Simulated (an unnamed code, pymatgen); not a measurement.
## Y3MnN: diffraction from a script

Wanted: positions, intensities and indices of the lines of Y3MnN. A made-up structure: cell and coordinates come from a PBEsol relaxation of a made-up starting structure.

Library: pymatgen 2026.9.24; kinematic powder neutron diffraction, constant wavelength, bound coherent scattering lengths of natural elements, Lorentz factor 1/(sin² θ cos θ), nuclear scattering alone.

## Run 1: neutrons of λ = 1.622 Å

File run.py:

```python
from pymatgen.analysis.diffraction.neutron import NDCalculator
from pymatgen.core import Lattice, Structure

s = Structure.from_spacegroup(
    "Pm-3m", Lattice.cubic(4.73346),
    ["Y", "Mn", "N"],
    [[0.5, 0, 0.5],
     [0, 0, 0],
     [0.5, 0.5, 0.5]], tol=1e-3)
print(s.composition.formula, "|", len(s), "sites | density %.3f g/cm^3" % s.density)
calc = NDCalculator(wavelength=1.622, debye_waller_factors={"Y": 1.23, "Mn": 1.33, "N": 1.56})
pat = calc.get_pattern(s, two_theta_range=(5, 80))
print("2theta      d       I   hkl x multiplicity")
for tt, d, i, hkls in zip(pat.x, pat.d_hkls, pat.y, pat.hkls):
    if i >= 0.1:
        print("%7.3f %7.4f %7.2f  " % (tt, d, i) + " ".join("(" + " ".join(map(str, h["hkl"])) + ")x%d" % h["multiplicity"] for h in hkls))
```

```console
$ python run.py
```

```text
Y3 Mn1 N1 | 5 sites | density 5.256 g/cm^3
2theta      d       I   hkl x multiplicity
 19.731  4.7335  100.00  (1 0 0)x6
 28.045  3.3471    1.09  (1 1 0)x12
 34.526  2.7329   10.59  (1 1 1)x8
 40.079  2.3667   46.15  (2 0 0)x6
 45.053  2.1169   75.33  (2 1 0)x24
 49.629  1.9324    0.77  (2 1 1)x24
 57.973  1.6735   44.05  (2 2 0)x12
 61.861  1.5778   49.74  (3 0 0)x6 (2 2 1)x24
 65.613  1.4969    0.49  (3 1 0)x24
 69.256  1.4272    8.55  (3 1 1)x24
 72.814  1.3664   18.91  (2 2 2)x8
 76.304  1.3128   26.54  (3 2 0)x24
 79.743  1.2651    0.76  (3 2 1)x48
```

Run time: 1.8 s on 4 threads of Arm Neoverse V1, with other jobs on the host, peak memory 0.17 GiB.

13 lines are printed; the strongest is 100 at 19.73° (d = 4.734 Å).

## Run 2: neutrons of λ = 1.622 Å

Changes to run.py:

```diff
@@ -6 +6 @@
-    ["Y", "Mn", "N"],
+    [{"Y": 0.95, "Mn": 0.05}, {"Mn": 0.85, "Y": 0.15}, "N"],
```

```console
$ python run.py
```

```text
Y3 Mn1 N1 | 5 sites | density 5.256 g/cm^3
2theta      d       I   hkl x multiplicity
 19.731  4.7335  100.00  (1 0 0)x6
 34.526  2.7329   13.38  (1 1 1)x8
 40.079  2.3667   58.31  (2 0 0)x6
 45.053  2.1169   75.22  (2 1 0)x24
 57.973  1.6735   55.65  (2 2 0)x12
 61.861  1.5778   49.60  (3 0 0)x6 (2 2 1)x24
 69.256  1.4272   10.81  (3 1 1)x24
 72.814  1.3664   23.89  (2 2 2)x8
 76.304  1.3128   26.42  (3 2 0)x24
```

Run time: 1.8 s on 4 threads of Arm Neoverse V1 (shared host), peak memory 0.17 GiB.

9 lines are printed; the strongest is 100 at 19.73° (d = 4.734 Å), with Mn on site 2 exchanged with Y on site 1, x = 0.15.

**Reading.** The cell of run 1 is cubic, Pm-3m. In the true structure no condition holds for general hkl: the lattice is primitive. The space group sets no further condition on zones or rows. Absences alone leave P23, Pm-3, P432, P-43m and Pm-3m; intensities must choose among them.

[Logs are printed without paths, hosts, clocks, repeated set-up lines and the standing remarks that a program may print on its own settings, such as how far it seeks lower states.]

[A formula made up here can match a known compound.]
